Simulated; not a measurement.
# MgAs2 (built on the sites of a database entry of SrN2): following an unstable mode, part 2 of 3

Which phase does MgAs2 (built on the sites of a database entry of SrN2) fall into along its unstable mode, and how much energy does it gain?

DFT PBE+D3(BJ), scalar-relativistic, plane waves, PAW.

So far: Set-up; Response at finite wavevector.

The structure was built from a prototype and need not be the compound's stable phase.

## 2. Response at finite wavevector (continued)

Interpolated from a 4×4×4 q mesh. The phonon branches at the labelled points (cm⁻¹):

```
     point  branch 1  branch 2  branch 3  branch 4  branch 5  branch 6  branch 7  branch 8  branch 9
         Γ         0         0         0        90        90       150       175       222       222
   halfway       -21        40        43        66        98       156       185       230       232
         X       -66        40        48        89        93       173       180       235       241
   halfway       -42        36        42        89        91       155       187       236       240
         P        33        33        38        89        89       139       190       238       238
   halfway        30        46        54        79        89       150       183       220       241
         N        49        53        73        74       108       123       192       197       243
   halfway        29        53        55        78        84       148       185       208       230
         Γ         0         0         0        90        90       150       175       222       222
   halfway       -16        17        17        79        79       141       195       221       221
         M        22        22        64        82        82       172       189       219       219
   halfway        33        35        56        60        78       155       185       213       244
         S       -25        35        64        69        93       133       194       202       251
jump to S0       -25        35        64        69        93       133       194       202       251
   halfway         6        54        65        75        95       157       186       203       228
         Γ         0         0         0        90        90       150       175       222       222
 jump to X       -66        40        48        89        93       173       180       235       241
   halfway       -64        47        50        88        93       173       179       235       239
         R       -58        55        61        85        92       174       176       234       235
jump to G′       -58        55        61        85        92       174       176       234       235
   halfway       -15        53        57        76        84       148       185       229       233
         M        22        22        64        82        82       172       189       219       219
```

The phonon branches as a text plot (rows in cm⁻¹; labels by their first letter):

```
    246 |      * ****  *******              *****      *
    232 |  **************     ***         **     ***   *********
    219 |****            *       ************       ***       ***
    206 |                 *   ***            ***   *
    192 |           ***   ******     *****   ******
    179 |***********   ***      *****     ***      **************
    166 |     **   *                    ** *             **   *
    153 |*****      *  **       ****   *    *     *****    ***
    139 |            **  **   **    ***      ** **
    126 |                  ***                 *
    113 |                  ***                  **
    100 |   **           **   *                *  **
     86 |***  *  ********      *******  ****  *     *************
     73 | ***  **        *********    **  ***********    **    **
     60 | ** ** *        **   ****      *** * **   **    ********
     47 |   ********  ***********          * *   ** ** **    **
     33 |* ****    ****  *     ****    *  * * ***    *         *
     20 | *            **         *   ******          *      *  *
      7 |***                     *  **       *   ******
     -7 |   *                     ***           *
    -20 |    **                      **       **
    -33 |      *    *                                      **
    -46 |       *                                        **
    -60 |        ***                                   **
         Γ        X  P      N      Γ     M    S|S     Γ|R|G     M
```

Symmetry leaves 13 wavevectors to solve. The lowest mode among them, the acoustic zeros apart, lies at q = (0, 0, -0.5) and is imaginary, 66.3i cm⁻¹, so the energy falls along it.

## 3. The mode frozen in, largest atomic shift 0 Å

The mode followed lies at q = (0, -0.5, 0.25) with frequency 41.2i cm⁻¹, one of the unstable modes though not the softest. At small amplitude the distorted cell has space group no. 11 by a symmetry search on the positions. The undistorted cell that holds it gives the zero of energy on the same k mesh.

System of this step: MgAs2 (built on the sites of a database entry of SrN2). The structure is tetragonal, space group I4/mmm (No. 139). The conventional cell has a = 3.625 Å, b = 3.625 Å, c = 8.603 Å, α = 90.00°, β = 90.00°, γ = 90.00°. Mg has 10 As at 2.85 to 3.04 Å nearest. Nearest to As lie 1 As at 2.51 Å and 5 Mg at 2.85 to 3.04 Å. Farther neighbours are not listed.

Input file input.yaml:

```yaml
crystal:
  lattice:
    - [-1.8124776068, 1.8124776068, 4.3016932917]
    - [3.6249552135, 3.6249552135, 0.0]
    - [-5.4374328203, 5.4374328203, -4.3016932917]
  atoms:
    - { symbol: Mg, position: [0.25, 0.5, 0.25] }
    - { symbol: Mg, position: [0.75, 0.5, 0.75] }
    - { symbol: Mg, position: [0.5, 0.0, 0.5] }
    - { symbol: Mg, position: [0.0, 0.0, 0.0] }
    - { symbol: As, position: [0.5308511199, 0.0, 0.8230496267] }
    - { symbol: As, position: [0.0308511199, 0.0, 0.3230496267] }
    - { symbol: As, position: [0.7808511199, 0.5, 0.0730496267] }
    - { symbol: As, position: [0.2808511199, 0.5, 0.5730496267] }
    - { symbol: As, position: [0.9691488801, 0.0, 0.6769503733] }
    - { symbol: As, position: [0.4691488801, 0.0, 0.1769503733] }
    - { symbol: As, position: [0.2191488801, 0.5, 0.9269503733] }
    - { symbol: As, position: [0.7191488801, 0.5, 0.4269503733] }
kpoints:
  mp_grid: { grid: [8, 8, 4] }
hamiltonian:
  xc: pbe
  dispersion: d3bj
scf:
  occupations: { method: methfessel_paxton, width: 0.2 }
output:
  forces: true
  stress: true
  eigenvalues: true
```

The run is started by

```
> dft run input.yaml --threads 8 --pin off --max-ram 14336MiB --backend cpu --events-out ev --progress --plain --runs-dir out
```

Numbers of over 12 decimals in the logs are rounded to 6 here.

The log of the run:

```text
[...]
Crystal: 12 atoms, lattice volume = 226.102 Å³
Basis set: ecut = 420 eV, 4387 PW (Γ), exchange–correlation on 72×72×120 points (8 copies of the dense FFT grid, shifted against one another)
Bands: 96, of which v1, the nominal top of the filled ones, is band 80 counted from 1 (79 counted from 0)
Symmetry: 16 space group operations
[...]
k-points: 90 of 256
[...]
k-point 0: bands = [... 76 lower, 10.0792, 10.4317, 10.4317, 10.4873, 10.4880, 10.9928, 10.9928, 11.1306, ... 12 higher]
  k-point 1: bands = [... 76 lower, 9.5862, 10.3578, 10.4069, 10.5398, 10.5827, 10.5980, 10.6547, 11.1217, ... 12 higher]
  k-point 2: bands = [... 76 lower, 9.5414, 9.5414, 10.3190, 10.3190, 10.4766, 10.4766, 10.8408, 10.8408, ... 12 higher]
  k-point 89: bands = [... 76 lower, 10.3086, 10.3086, 11.1215, 11.1215, 12.1089, 12.1089, 12.2503, 12.2503, ... 12 higher]
[key lines of the parts left out:]
SCF converged after 8 iterations
Free energy (F): -46549.711567 eV
Fermi energy:    10.609169 eV
P = ⅓ Tr σ = -0.0029 GPa (-0.029 kbar)
```

Wall time 7.3 s (8 threads of AMD EPYC 9R14 (Zen 4), shared host); peak memory 2 GiB.

This step gave:

```yaml
pressure: -0.002900 GPa
energy_from_the_undistorted_cell: 0 meV/atom
```

The run ends at a pressure of 0.00 GPa, with forces up to 0.029 eV/Å.

## 4. The mode frozen in, largest atomic shift 0.14 Å

The atoms are moved along the unstable eigenvector, the largest shift by 0.14 Å, with the cell fixed.

Input file input.yaml:

```yaml
crystal:
  lattice:
    - [-1.8124776068, 1.8124776068, 4.3016932917]
    - [3.6249552135, 3.6249552135, 0.0]
    - [-5.4374328203, 5.4374328203, -4.3016932917]
  atoms:
    - { symbol: Mg, position: [0.2606040865, 0.5, 0.2475099615] }
    - { symbol: Mg, position: [0.7393959135, 0.5, 0.7524900385] }
    - { symbol: Mg, position: [0.4893959135, 0.0, 0.5024900385] }
    - { symbol: Mg, position: [0.0106040865, 0.0, -0.0024900385] }
    - { symbol: As, position: [0.5582438858, 0.0, 0.8258320034] }
    - { symbol: As, position: [0.0034583539, 0.0, 0.32026725] }
    - { symbol: As, position: [0.773605779, 0.5, 0.0792244327] }
    - { symbol: As, position: [0.2880964607, 0.5, 0.5668748207] }
    - { symbol: As, position: [0.976394221, 0.0, 0.6707755673] }
    - { symbol: As, position: [0.4619035393, 0.0, 0.1831251793] }
    - { symbol: As, position: [0.1917561142, 0.5, 0.9241679966] }
    - { symbol: As, position: [0.7465416461, 0.5, 0.42973275] }
kpoints:
  mp_grid: { grid: [8, 8, 4] }
hamiltonian:
  xc: pbe
  dispersion: d3bj
scf:
  occupations: { method: methfessel_paxton, width: 0.2 }
output:
  forces: true
  stress: true
  eigenvalues: true
  write_density: true
  write_potential: true
  elf: true
  volumetric_format: npy
```

The log of the run:

```text
[...]
Crystal: 12 atoms, lattice volume = 226.102 Å³
Basis set: ecut = 420 eV, 4387 PW (Γ), exchange–correlation on 72×72×120 points (8 copies of the dense FFT grid, shifted against one another)
Bands: 96, of which v1, the nominal top of the filled ones, is band 80 counted from 1 (79 counted from 0)
Symmetry: 4 space group operations
[...]
k-points: 90 of 256
[...]
k-point 0: bands = [... 76 lower, 10.0485, 10.2353, 10.4372, 10.6163, 10.7014, 10.9440, 11.0097, 11.2276, ... 12 higher]
  k-point 1: bands = [... 76 lower, 9.5205, 10.1905, 10.2665, 10.5567, 10.5895, 10.7899, 10.7964, 11.2063, ... 12 higher]
  k-point 2: bands = [... 76 lower, 9.4182, 9.6434, 10.1402, 10.1783, 10.5463, 10.6734, 10.8105, 11.0657, ... 12 higher]
  k-point 89: bands = [... 76 lower, 10.3203, 10.3203, 11.1427, 11.1427, 12.0849, 12.0849, 12.2694, 12.2694, ... 12 higher]
[key lines of the parts left out:]
SCF converged after 8 iterations
Free energy (F): -46549.721419 eV
Fermi energy:    10.632906 eV
P = ⅓ Tr σ = 0.2758 GPa (2.758 kbar)
```

Wall time 11 s (8 threads); peak memory 2 GiB.

This step gave:

- pressure: 0.2758 GPa
- energy from the undistorted cell: -0.919 meV/atom

The energy, extrapolated to zero smearing, is -0.92 meV/atom against the undistorted cell.

The run ends at a pressure of 0.28 GPa, with forces up to 0.13 eV/Å.

## 5. Energy along the mode, all amplitudes (two of the runs are shown above)

An imaginary frequency means negative curvature, so the energy should fall and then rise again as anharmonic terms take over.

Numbers from this step:

```yaml
depth_at_the_lowest_point_sampled: 0.919 meV/atom
largest_atomic_shift_at_that_point: 0.14 Å
```

The energy from the parent by largest atomic shift:

```
largest atomic shift (Å)  energy from the parent (meV/atom)
                   0.000                                  0
                   0.040                             -0.105
                   0.080                             -0.396
                   0.140                             -0.919
                   0.220                             -0.775
                   0.320                               2.67
                   0.450                               18.5
```

Displacement at unit largest shift by atom:

```
atom  x (Å)  y (Å)  z (Å)  size
 Mg1  -0.04   0.04   0.40  0.41
 Mg2   0.04  -0.04  -0.40  0.41
 Mg3   0.04  -0.04  -0.40  0.41
 Mg4  -0.04   0.04   0.40  0.41
 As5  -0.46   0.46   0.76  1.00
 As6   0.46  -0.46  -0.76  1.00
 As7  -0.15   0.15  -0.41  0.46
 As8   0.15  -0.15   0.41  0.46
 As9   0.15  -0.15   0.41  0.46
As10  -0.15   0.15  -0.41  0.46
As11   0.46  -0.46  -0.76  1.00
As12  -0.46   0.46   0.76  1.00
```

The lowest of the steps tried is at 0.14 Å, 0.919 meV/atom below the parent; the bottom of the well need not coincide with a step.

[end of part 2 of 3]

[Logs are printed without paths, hosts, clocks, repeated set-up lines and the standing remarks that a program may print on its own settings, such as how far it seeks lower states.]

[Hosts, paths, dates, database ids (printed as entryN), source tags and the programs' standing remarks are cut or masked in the printed files.]
